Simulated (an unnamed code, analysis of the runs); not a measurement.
# Scatterers in a linear Sn chain, part 3 of 5

Which defect blocks the current most, and in which spin?

unnamed code; DFT LDA, plane waves, PAW; relaxation of a chain's period (the session's first sound run).

So far. Step 3 (The wire at its relaxed period): At the computed energy nearest the Fermi level there are 3 channels a spin, and the thermal average gives 3.00 G₀. Step 4 (Relaxing the junction, spin none, defect S placed at …): The largest force component on a free atom ends at 0.009 eV/Å, under the limit of 0.03. S ends nearest to Sn at 2.44 Å and Sn at 2.46 Å. 5 atoms of the wire itself, hydrogen apart, moved by over 0.45 Å, up to 1.36 Å.

## (5) The open system, defect S placed at the side, bridge site

This step: DFT LDA, plane waves, PAW; transmission of a junction in a chain (unnamed code).

The cell is now read as a scatterer between two semi-infinite leads, named by two sites one period apart. The scattering states in its self-consistent potential are matched to the leads' states at each energy. One point across is taken, as for a wire in vacuum.

File input.yaml:

```yaml
crystal:
  lattice:
    - [7.5, 0.0, 0.0]
    - [0.0, 7.5, 0.0]
    - [0.0, 0.0, 31.9224208059]
  atoms:
    - { symbol: Sn, position: [0.5, 0.5, 0.0] }
    - { symbol: Sn, position: [0.5, 0.5, 0.083333333] }
    - { symbol: Sn, position: [0.5, 0.5, 0.166666667] }
    - { symbol: Sn, position: [0.5, 0.5, 0.25] }
    - { symbol: Sn, position: [0.5, 0.5994140744, 0.3336080506] }
    - { symbol: Sn, position: [0.5, 0.6815867411, 0.415735862] }
    - { symbol: Sn, position: [0.5, 0.4444174306, 0.4879693931] }
    - { symbol: Sn, position: [0.5, 0.4216475983, 0.5901551999] }
    - { symbol: Sn, position: [0.5, 0.6144710319, 0.6702836746] }
    - { symbol: Sn, position: [0.5, 0.5, 0.75] }
    - { symbol: Sn, position: [0.5, 0.5, 0.833333333] }
    - { symbol: Sn, position: [0.5, 0.5, 0.916666667] }
    - { symbol: S, position: [0.5, 0.6760713803, 0.5424709356] }
kpoints:
  mp_grid: { grid: [1, 1, 4] }
scf:
  occupations: { method: fermi_dirac, width: 0.05 }
hamiltonian:
  xc: lda
output:
  transmission:
    e_range: [-2, 2]
    de: 0.035
    kmesh: [1, 1]
    reduced_basis: true
    leads: [[11, 0]]
  dos: { projected: true, e_range: [-4, 3] }
  write_potential: true
  write_density: true
  volumetric_format: npy
```

Launch:

```bash
$ dft run input.yaml --threads 4 --pin off --max-ram 8192MiB --backend cpu --events-out ev --progress --plain --runs-dir out
```

Numbers of over 12 decimals in the logs are rounded to 6 here.

Log:

```text
[...]
Crystal: 13 atoms, lattice volume = 1795.636 Å³
Basis set: ecut = 420 eV, 35195 PW (Γ)
Bands: 105, of which v1, the nominal top of the filled ones, is band 87 counted from 1 (86 counted from 0)
Symmetry: 2 space group operations
[...]
k-points: 3 of 4 (time reversal used)
[...]
SCF iter   1: F=—  HF=-71405.783526 eV  |F-HF|=—  |Δ(HF+E_count)|=         —  Δρ=4.35e-3  dr2=2.15e0  ethr=1.77e-3  ⟨swp⟩=6.0  Hψ=1163  notcnv=0  defer=1
[...]
SCF iter  10: F=-71405.622868 eV  HF=-71405.622868 eV  |F-HF|=1.58e-8  |Δ(HF+E_count)|=   1.26e-8  Δρ=6.17e-7  dr2=2.25e-8  ethr=5.75e-11  ⟨swp⟩=12.0  Hψ=1163  notcnv=0
SCF 1 converged in 10 iterations: F = -71405.622868 eV  dr2 = 2.25e-8
[...]
transmission: 40 of 240 steps passed
transmission: 80 of 240 steps passed
[...]
transmission: 240 of 240 steps passed
WARN: The output density's exchange-correlation potential varies sharply where the density is thin. Do not read a vacuum level from v_tot or v_xc, or from such a field of the output density. On a cell that repeats whose density bears no net charge and no dipole along the vacuum's axis use v_es (v_loc + v_h of the components); under efield.dipole_correction with no amplitude use v_es + v_field, which holds any externa [...]
SCF converged after 10 iterations
Free energy (F): -71405.622868 eV
[...]
Internal energy: -71405.529651 eV  (E = F + TS)
E sigma→0 (E₀):  -71405.576259 eV
Entropy (-TS):   -0.093218 eV (-7.171 meV/atom)
Fermi energy:    -1.738088 eV
[...]
--- Band table (eV) ---
  k-point 0: bands = [... 83 lower, -2.2260, -2.0341, -2.0181, -1.8850, -1.6068, -1.5192, -1.3043, -1.0310, ... 14 higher]
  k-point 1: bands = [... 83 lower, -2.2527, -2.0561, -1.9773, -1.8489, -1.6546, -1.4749, -1.2674, -1.1949, ... 14 higher]
  k-point 2: bands = [... 83 lower, -2.2004, -2.1563, -1.9333, -1.7466, -1.7045, -1.4755, -1.2939, -1.2355, ... 14 higher]
--- Transmission ---
  basis      : 497 plane waves across, 40 finite elements along
  points     : 1, standing for a mesh of 1 x 1
[...]
crystal 0  : Sn1, at the sites [11, 0], period 2.6602 Å, over 18.62 Å; its Hamiltonian steps by up to 73.6 meV: too much for a lead, lay more layers or, if its atoms are ordered, name the step of that order
[...]
filled         : 11.8 meV over the level at which it is neutral
    channels       : 3.000000e0 a spin
[...]
junction   : crystal 0 to crystal 0, 0.63 to 29.89 Å
    transmission   : 9.650095e-1 a spin
    error estimate : 1.489301e-4 a spin from the reduction of the transverse basis, at the most 4.342387e-4 at -0.705000 eV
    conductance    : 1.3240e14 S/m² at 300 K (1.3234e14 on every other energy)
    error estimate : 0.0 % from the energy spacing and 0.0 % from band edges of the leads and from resonances (wavevectors taken as independent; lower de), 0.0 % from the reduction of the transverse basis, 10.2 % from the steps of its leads' Hamiltonians or their offsets (lay more layers), 0.8 % from the distance to neutral
    resistance     : 5.1329e-3 Ω µm² beyond half of each lead's own
```

It took 49 s on 4 threads of Arm Neoverse V2, shared host; peak memory 2.3 GiB; 3 min of CPU time.

Numbers from this step:

| Item | Value |
| --- | --- |
| energy at zero smearing | -71405.5763 eV |
| transmission at the energy nearest the Fermi level, one spin | 0.9650 |
| step of the lead's Hamiltonian | 73.6 meV |
| conductance of the junction | 0.9612 G₀ |

Transmission, one spin against energy, zero at the Fermi level:

energy (eV), transmission, one spin and a bar:
```
   -2.000       0.01 
   -1.895       0.00 
   -1.790       0.00 
   -1.685       0.01 
   -1.615       0.02 #
   -1.510       0.04 #
   -1.405       0.08 ##
   -1.300       0.15 ####
   -1.195       0.26 #######
   -1.090       0.47 #############
   -0.985       0.86 #######################
   -0.950       0.95 ##########################
   -0.915       0.78 #####################
   -0.810       0.71 ###################
   -0.705       0.87 #######################
   -0.600       1.05 ############################
   -0.495       1.11 ##############################
   -0.460       1.12 ##############################
   -0.390       1.11 ##############################
   -0.285       1.09 #############################
   -0.215       1.08 #############################
   -0.110       1.03 ############################
   -0.005       0.97 ##########################
    0.100       0.89 ########################
    0.205       0.83 ######################
    0.310       0.78 #####################
    0.415       0.75 ####################
    0.485       0.73 ####################
    0.590       0.70 ###################
    0.695       0.67 ##################
    0.800       0.68 ##################
    0.905       0.73 ####################
    1.010       0.79 #####################
    1.115       0.84 #######################
    1.185       0.86 #######################
    1.290       0.88 ########################
    1.360       0.88 ########################
    1.395       0.88 ########################
    1.500       0.87 #######################
    1.605       0.85 #######################
    1.710       0.85 #######################
    1.815       0.84 #######################
    1.885       0.84 ######################
```

Table of open channels of the lead, one spin by energy, zero at the Fermi level:

energy (eV), open channels of the lead, one spin and a bar from the least value:
```
    -2.00       1.00 
    -1.90       1.00 
    -1.79       1.00 
    -1.69       1.00 
    -1.58       1.00 
    -1.48       1.00 
    -1.37       1.00 
    -1.23       1.00 
    -1.12       1.00 
    -1.02       1.00 
    -0.92       3.00 ##############################
    -0.81       3.00 ##############################
    -0.70       3.00 ##############################
    -0.60       3.00 ##############################
    -0.49       3.00 ##############################
    -0.39       3.00 ##############################
    -0.28       3.00 ##############################
    -0.18       3.00 ##############################
    -0.07       3.00 ##############################
    -0.01       3.00 ##############################
     0.07       3.00 ##############################
     0.17       3.00 ##############################
     0.28       3.00 ##############################
     0.38       3.00 ##############################
     0.48       3.00 ##############################
     0.59       3.00 ##############################
     0.69       3.00 ##############################
     0.80       3.00 ##############################
     0.91       3.00 ##############################
     1.01       3.00 ##############################
     1.11       3.00 ##############################
     1.22       3.00 ##############################
     1.36       3.00 ##############################
     1.47       3.00 ##############################
     1.57       3.00 ##############################
     1.68       1.00 
     1.78       3.00 ##############################
     1.89       3.00 ##############################
     1.99       3.00 ##############################
```

Projected DOS an atom over height of the atomic layer and energy from the Fermi level. Layers: Sn Sn Sn Sn Sn Sn Sn S Sn Sn Sn Sn Sn (hydrogen named only where alone); broadened by a Gaussian of 0.15 eV, since few k-points sample the long cell.

Ten even steps from '_' (0.02 states/eV) to '@' (6.87 states/eV), each cell a mean:
```
..____......____........__
__..__....__..__....__..__
__....__..__..__..__..__..
__........__..__..__..__..
..............__..........
........__..____..::__..__
..........::..__..::......
::......::::..____::......
::::::----::______::::::::
::----::....______..::--::
....________________......
__________________________
__________________________
__________________________
__________________________
____________..--..________
____________::@@::________
____________..==..________
__________________________
__________________________
__________________________
__________________________
```
Columns: height of the atomic layer (Å) from 0 to 29.3 (not evenly spaced); rows upwards: energy from the Fermi level (eV) from -3.98 to 1.47.

By hand: the program gives 1.3240 × 10^14 S/m² over the cell's cross-section of 56.25 Å² = 5.625 × 10^-19 m², so one cell conducts 7.447 × 10^-5 S. Divided by G0 = 2e²/h = 7.748 × 10^-5 S this is 0.961 G0, a resistance of 13.4 kΩ.

The conductance is 0.961 G₀, with 3 channels a spin open in the lead. The lead's Hamiltonian steps by 73.6 meV, which the program calls too much for a lead. The largest term of the program's error estimate is 10 %.

## (6) Landauer integrals

This step: Landauer integrals over the computed T(E), interpolated linearly between its energies (analysis of the runs above).

Conductance and thermopower are moments of T(E) over the thermal window; sliding the window along E stands for a gate that leaves T(E) rigid.

This step gave:

```
conductance at 300 K, interpolated from T(E) : 0.9611 G₀
thermopower at 300 K                         : 5.027 μV/K
Lorenz number over L0                        : 0.9969
```

T(E) held rigid; rough near sharp steps of T(E). The conductance at 300 K by shift of the leads' level:

shift of the leads' level (eV), conductance at 300 K (G₀) and a bar:
```
    -1.65       0.02 
    -1.55       0.04 #
    -1.45       0.07 #
    -1.40       0.09 ##
    -1.30       0.15 ####
    -1.20       0.26 #######
    -1.10       0.46 ############
    -1.05       0.61 ################
    -0.95       0.83 ######################
    -0.85       0.73 ####################
    -0.75       0.80 ######################
    -0.65       0.97 ##########################
    -0.60       1.04 ############################
    -0.50       1.11 ##############################
    -0.40       1.11 ##############################
    -0.30       1.09 ##############################
    -0.20       1.07 #############################
    -0.15       1.05 ############################
    -0.05       0.99 ###########################
     0.05       0.93 #########################
     0.15       0.86 #######################
     0.20       0.84 #######################
     0.30       0.79 #####################
     0.40       0.75 ####################
     0.50       0.72 ###################
     0.60       0.69 ###################
     0.65       0.68 ##################
     0.75       0.67 ##################
     0.85       0.70 ###################
     0.95       0.75 ####################
     1.05       0.81 ######################
     1.10       0.83 ######################
     1.20       0.86 #######################
     1.30       0.88 ########################
     1.40       0.88 ########################
     1.45       0.88 ########################
     1.55       0.86 #######################
     1.65       0.68 ##################
```

T(E) held rigid; rough near sharp steps of T(E). Table of thermopower at 300 K by shift of the leads' level:

shift of the leads' level (eV), thermopower at 300 K (μV/K) and a bar from the least value:
```
    -1.65      -71.3 
    -1.55      -52.3 ######
    -1.45      -43.8 #########
    -1.40      -41.6 ##########
    -1.30      -39.8 ###########
    -1.20      -40.7 ##########
    -1.10      -40.8 ##########
    -1.05      -35.9 ############
    -0.95       -1.0 #######################
    -0.85        3.1 #########################
    -0.75      -12.8 ####################
    -0.65      -11.8 ####################
    -0.60       -8.1 #####################
    -0.50       -1.8 #######################
    -0.40        0.6 ########################
    -0.30        1.3 ########################
    -0.20        2.4 #########################
    -0.15        3.2 #########################
    -0.05        4.6 #########################
     0.05        5.2 ##########################
     0.15        5.0 #########################
     0.20        4.6 #########################
     0.30        3.8 #########################
     0.40        3.2 #########################
     0.50        3.1 #########################
     0.60        2.7 #########################
     0.65        2.0 ########################
     0.75       -1.0 #######################
     0.85       -4.5 ######################
     0.95       -5.5 ######################
     1.05       -4.4 ######################
     1.10       -3.6 #######################
     1.20       -1.9 #######################
     1.30       -0.6 ########################
     1.40        0.3 ########################
     1.45        0.8 ########################
     1.55        5.1 ##########################
     1.65       18.5 ##############################
```

The two levels move by half the bias each and T(E) is held rigid. The current from the zero-bias T(E) by bias:

| bias (V) | current from the zero-bias T(E) (μA) |
| --- | --- |
| 0.000 | 0 |
| 0.100 | 7.45 |
| 0.200 | 14.9 |
| 0.300 | 22.3 |
| 0.400 | 29.7 |
| 0.500 | 37.1 |
| 0.600 | 44.4 |
| 0.700 | 51.7 |
| 0.800 | 58.9 |
| 0.900 | 66.1 |
| 1.000 | 73.2 |
| 1.100 | 80.3 |
| 1.200 | 87.1 |
| 1.300 | 93.6 |
| 1.400 | 99.9 |
| 1.500 | 106 |
| 1.600 | 111 |
| 1.700 | 117 |
| 1.800 | 123 |
| 1.900 | 129 |
| 2.000 | 135 |

By hand, Mott's formula: S = −(π²k²T/3e) d ln T/dE, and π²k²T/3e = 7.33 μV/K × eV at 300 K. The computed T is 1.01 at -0.075 eV and 0.917 at +0.065 eV, so d ln T/dE ≈ -0.695 per eV and S ≈ 5.09 μV/K, against 5.03 from the integrals.

The thermopower is 5.03 μV/K. The Lorenz ratio is 1.00, where the Wiedemann-Franz law gives 1. Moving the level by up to 0.1 eV either way gives 3.9 to 5.2 μV/K.

[end of part 3 of 5]

[Logs are printed without paths, hosts, clocks, repeated set-up lines and the standing remarks that a program may print on its own settings, such as how far it seeks lower states.]

[Hosts, paths, dates, database ids (printed as entryN), source tags and the programs' standing remarks are cut or masked in the printed files.]
